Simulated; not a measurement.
# Photoemission of amorphous Si3N4, part 6 of 6

Aim: make a small model of amorphous Si3N4 and see how disorder spreads its core levels and valence spectrum.

DFT, PBEsol, plane-wave PAW, default files, scalar-relativistic.

So far. Step 6 (Valence states): The largest force component on a free atom is 0.017 eV/Å, so the atoms are at rest for these settings too.

### 7. Core holes

XPS shifts tell sites apart. Each chosen atom gets a core hole in a self-consistent pass of its own.

Contents of input.yaml:

```yaml
crystal:
  lattice:
    - [7.8404173681, 0.0, 0.0]
    - [0.0, 7.8404173681, 0.0]
    - [0.0, 0.0, 7.8404173681]
  atoms:
    - { symbol: Si_h, position: [0.6482622256, 0.8738721128, 0.8234369325] }
    - { symbol: Si_h, position: [0.2273005847, 0.4317103022, 0.9161909713] }
    - { symbol: Si_h, position: [0.2522261072, 0.8224765385, 0.7493568878] }
    - { symbol: Si, position: [0.5344354886, 0.1528698225, 0.1386735639] }
    - { symbol: Si, position: [0.313990655, 0.5351156846, 0.5408113541] }
    - { symbol: Si, position: [0.4286938101, 0.5837026237, 0.1910654586] }
    - { symbol: Si, position: [0.1230844695, 0.5316984869, 0.2523469855] }
    - { symbol: Si, position: [0.7054439776, 0.6830819578, 0.4675610464] }
    - { symbol: Si, position: [0.5993711323, 0.0508224305, 0.4581025303] }
    - { symbol: Si, position: [0.1879744917, 1.1744159176, 0.4241793663] }
    - { symbol: Si, position: [0.866325596, 0.9284546952, 0.1910199475] }
    - { symbol: Si, position: [0.3780480234, 0.217369909, 0.7746322935] }
    - { symbol: Si, position: [0.9357362673, 0.1089144721, 0.8538538127] }
    - { symbol: Si, position: [0.2617415593, -0.0650668159, 0.2065351703] }
    - { symbol: Si, position: [0.6074972604, 0.3635596252, 0.4687026774] }
    - { symbol: Si, position: [0.839514126, 0.3793082442, 0.7410040142] }
    - { symbol: Si, position: [0.5402648621, 0.6176597999, -0.0732110969] }
    - { symbol: Si, position: [0.793535819, 0.4055103014, 0.1088244908] }
    - { symbol: N_h, position: [0.6644466938, 0.871235742, 0.5926929788] }
    - { symbol: N_h, position: [-0.1662564768, 0.7194406749, 0.2809224518] }
    - { symbol: N_h, position: [0.4277982975, -0.0280088085, 0.8503289937] }
    - { symbol: "N", position: [0.2147367498, 0.7241861968, 0.5668425401] }
    - { symbol: "N", position: [0.2093758849, 1.1161072329, 0.6429916096] }
    - { symbol: "N", position: [0.0658520971, 1.0296430701, 0.2654166167] }
    - { symbol: "N", position: [0.1590326006, 0.403620803, 0.4332844727] }
    - { symbol: "N", position: [0.2467874677, 0.7190709687, 0.2157478381] }
    - { symbol: "N", position: [0.6317152616, 0.3372861102, 0.23896199] }
    - { symbol: "N", position: [0.8259457904, 0.9414179772, 0.9548742407] }
    - { symbol: "N", position: [0.3265060988, 0.6291175408, -0.1415857636] }
    - { symbol: "N", position: [0.6633491517, 0.4134761118, -0.0921505269] }
    - { symbol: "N", position: [0.5677276689, 0.2498807576, -0.0734500445] }
    - { symbol: "N", position: [0.5061773136, 0.5860540313, 0.4037873576] }
    - { symbol: "N", position: [0.0041080432, 0.4355374638, -0.1150536526] }
    - { symbol: "N", position: [-0.0919016619, 0.5691926235, 0.2036545213] }
    - { symbol: "N", position: [0.2763266133, 0.4180766287, 0.1312165721] }
    - { symbol: "N", position: [0.1067916328, 1.0079776493, 0.7535419152] }
    - { symbol: "N", position: [0.3844115844, 0.0838203939, 0.3387860412] }
    - { symbol: "N", position: [0.4410735603, 0.3646238259, 0.6162722629] }
    - { symbol: "N", position: [-0.0423711637, 0.2876305997, 0.0054013879] }
    - { symbol: "N", position: [0.6823706445, 0.0152115801, 0.2581462581] }
    - { symbol: "N", position: [0.3994450535, -0.0021468852, 0.036451242] }
    - { symbol: "N", position: [0.7749821474, 0.4909389659, 0.5628625474] }
kpoints:
  mp_grid: { grid: [2, 2, 2] }
scf:
  occupations: { method: fermi_dirac, width: 0.03 }
  n_extra_bands: 29
hamiltonian:
  xc: pbesol
  pseudopotentials: { kind: paw }
output:
  forces: true
  core_levels:
    shells: { Si_h: "2p", N_h: "1s" }
    counted_from: conduction_bottom
    add_spin: false
```

Command:

```
dft run input.yaml --threads 8 --pin off --max-ram 40960MiB --backend cuda --events-out ev --progress --plain --runs-dir out
```

Numbers of over 12 decimals in the logs are rounded to 6 here.

The program printed:

```text
[...]
Crystal: 42 atoms, lattice volume = 481.967 Å³
Basis set: ecut = 420 eV, 9435 PW (Γ), exchange–correlation on 108×108×108 points (8 copies of the dense FFT grid, shifted against one another)
Bands: 125, of which v1, the nominal top of the filled ones, is band 96 counted from 1 (95 counted from 0)
Symmetry: 1 space group operations
[...]
k-points: 8
[...]
SCF iter   1: F=—  HF=-20288.078478 eV  |F-HF|=—  |Δ(HF+E_count)|=         —  Δρ=1.19e-2  dr2=7.11e-1  ethr=1.77e-3  ⟨swp⟩=7.8  Hψ=5072  notcnv=0  defer=83
[...]
SCF iter   6: F=—  HF=-20287.886084 eV  |F-HF|=—  |Δ(HF+E_count)|=   9.44e-5  Δρ=7.66e-5  dr2=4.28e-5  ethr=1.57e-7  ⟨swp⟩=2.0  Hψ=1441  notcnv=0  defer=173
[...]
SCF iter   8: F=—  HF=-20287.886384 eV  |F-HF|=—  |Δ(HF+E_count)|=   1.70e-6  Δρ=1.29e-5  dr2=1.16e-6  ethr=7.82e-9  ⟨swp⟩=2.0  Hψ=1525  notcnv=0  defer=173
[...]
SCF iter  10: F=-20287.886385 eV  HF=-20287.886385 eV  |F-HF|=1.07e-8  |Δ(HF+E_count)|=   1.16e-8  Δρ=3.18e-6  dr2=6.04e-8  ethr=5.21e-11  ⟨swp⟩=14.2  Hψ=6317  notcnv=0
SCF 1 converged in 10 iterations: F = -20287.886385 eV  dr2 = 6.04e-8
[...]
NSCF: frozen V_eff on 8 k-points
the band table was solved once the SCF had ended and its energy, with any forces and stress, was formed, with the checks that follow a solve (4138 applications of the Hamiltonian). They found nothing against the state; the energy, forces and stress were not computed again (output.eigenvalues in the input reference)
── core hole 1/6: 2p of Si_h 0 ──
[...]
SCF converged after 10 iterations
[...]
--- Core levels from the conduction bottom, as differences alone (as output.core_levels.counted_from types it; a hole's nearest image at 7.8 Å) ---
  the holes have no spin, as output.core_levels.add_spin types it
  atom         alike  shell      binding/eV   shift/eV difference/eV images/eV   SCF
  Si_h 0           1     2p               –     +0.000       102.190         –    16
  Si_h 1           1     2p               –     -0.732       101.458         –    16
  Si_h 2           1     2p               –     -0.606       101.584         –    16
  N_h 18           1     1s               –     +0.000       396.517         –    12
  N_h 19           1     1s               –     +0.940       397.457         –    16
  N_h 20           1     1s               –     +1.299       397.816         –    16
  the dataset of Si_h with a 2p hole: scattering error 0.000 eV (0.000 eV in the local channel); free atom: scalar-relativistic, large and small components
  the two lines of Si_h's 2p: 2p1/2 +0.408 eV and 2p3/2 -0.204 eV off its levels, 1 : 2 in strength
  the dataset of N_h with a 1s hole: scattering error 0.002 eV (0.002 eV in the local channel); free atom: scalar-relativistic, large and small components
```

The job ended after 4.6 s (1 × NVIDIA GB200 with 8 threads of Arm Neoverse V2, shared host; peak memory 1.4 GiB; 20 s of CPU time).

Each level is the free energy with the hole less that without it. The electron stays in the lowest empty state, so these are excitation energies, not binding energies. The hole's nearest image is 7.8 Å away, and the holes carry no spin, so absolute levels are rough.

```csv
atom,region,shell,level (eV),shift (eV),"potential at nucleus, shift (V)",j lines (eV),doubts
Si1,-,2p,102.19,+0.61,+0.78,102.60 / 101.99,-
Si2,-,2p,101.46,-0.13,-1.03,101.87 / 101.25,-
Si3,-,2p,101.58,+0.00,+0.00,101.99 / 101.38,-
N19,-,1s,396.52,-1.30,-1.13,-,-
N20,-,1s,397.46,-0.36,-0.67,-,-
N21,-,1s,397.82,+0.00,+0.00,-,-
```

Levels of p, d and f shells are means over their two j lines, weighted by degeneracy; the splitting comes from the atom's own solve. Shifts count from the last listed atom of each element. With the electron kept in the cell, its attraction to the hole differs by site and enters these shifts. A higher potential at the nucleus binds core electrons more tightly, so that column is a rough initial-state shift.

The Si 2p lines of the listed atoms alone (other atoms of the cell aren't counted), as Gaussians 0.5 eV wide, no depth weighting. The intensity by Si 2p level; read off at these points:

```
Si 2p level (eV)  intensity (%)
          100.30        0.00223
          100.40         0.0171
          100.50          0.103
          100.60          0.506
          100.70           1.99
          100.80           6.40
          100.90           16.6
          101.00           35.0
          101.10           60.2
          101.20           84.6
          101.30           97.7
          101.34           98.2
          101.40           94.2
          101.50           80.2
          101.60           69.0
          101.70           70.8
          101.80           84.5
          101.90           97.8
          101.95          100.0
          102.00           97.8
          102.10           81.7
          102.20           57.9
          102.30           38.4
          102.40           29.1
          102.50           27.2
          102.60           26.6
          102.70           22.9
          102.80           16.2
          102.90           9.23
          103.00           4.23
          103.10           1.55
          103.20          0.459
          103.30          0.108
          103.40         0.0205
          103.50        0.00308
```

The N 1s lines of the listed atoms alone (other atoms of the cell aren't counted), as Gaussians 0.5 eV wide, no depth weighting. Table of intensity by N 1s level; read off at these points:

N 1s level (eV), intensity (%) and a bar:
```
   395.60          0 
   395.70          0 
   395.80          0 
   395.90          1 
   396.00          4 #
   396.10         10 ###
   396.20         24 #######
   396.30         42 #############
   396.40         61 ##################
   396.50         71 #####################
   396.60         66 ####################
   396.70         49 ###############
   396.80         30 #########
   396.90         16 #####
   397.00         12 ####
   397.10         19 ######
   397.20         36 ###########
   397.30         58 #################
   397.40         79 ########################
   397.50         94 ############################
   397.60        100 ##############################
   397.64        100 ##############################
   397.70         99 ##############################
   397.80         91 ###########################
   397.90         74 ######################
   398.00         52 ################
   398.10         30 #########
   398.20         14 ####
   398.30          5 ##
   398.40          2 
   398.50          0 
   398.60          0 
   398.70          0 
   398.80          0
```

At this level the gap is 1.78 eV on the k-mesh of the self-consistent run, which can miss the band edges.

### 8. Outcome

* strongest listed peak within 13 eV of the zero, at 1486.7 eV: 9.2 eV binding, mostly Si 3s
* strongest listed peak within 13 eV of the zero, at 21.2 eV: 1.6 eV binding, mostly N 2p
* spread of the Si level over the listed sites: 0.73 eV
* spread of the N level over the listed sites: 1.30 eV

**Reading.** Over the listed sites the core levels spread as follows: Si 0.73 eV and N 1.30 eV. Among the sites run, the most bound Si 2p level is that of Si1, bonded to 3 N and 1 Si; the least bound, 0.73 eV shallower, that of Si2, bonded to 3 N and 1 Si. Among the sites run, the most bound N 1s level is that of N21, bonded to 3 Si and 1 N; the least bound, 1.30 eV shallower, that of N19, bonded to 3 Si. These are excitation energies with the electron kept in the cell, so its attraction to the hole, which differs by site, enters the order. At 21.2 eV the valence spectrum has its highest listed peaks within 10.8 eV at 1.6 eV (N 2p), 2.9 eV (N 2p), 3.9 eV (N 2p), 5.1 eV (N 2p) and 6.0 eV (N 2p). At 1486.7 eV the valence spectrum has its highest listed peaks within 13 eV at 6.1 eV (mixed, Si 3s leading), 7.0 eV (mixed, Si 3s leading), 8.9 eV (Si 3s), 9.2 eV (Si 3s) and 10.0 eV (Si 3s), and the deeper N 2s line at 16.2 eV is higher still. The shell named is the one with most of the intensity, cross sections included, not always the one with most states there. In the main run, from 1486.7 eV towards hard X-rays the Si 3s share grows by 14 points, as its cross section falls more slowly with photon energy than those of the shells it gains on. The spectra rest on a 2×2×2 mesh, so closely spaced maxima can be ripples of the mesh. The dynamics last under a picosecond in a cell of a few dozen atoms, so the model holds more coordination defects than a real glass, and only a few sites got holes.

[Logs are printed without paths, hosts, clocks, repeated set-up lines and the standing remarks that a program may print on its own settings, such as how far it seeks lower states.]

[Hosts, paths, dates, database ids (printed as entryN), source tags and the programs' standing remarks are cut or masked in the printed files.]

[Maps of the electrostatic potential energy from the program leave out the sawtooth potential of an applied field or a dipole correction, so their vacuum need not be flat; work functions include it.]
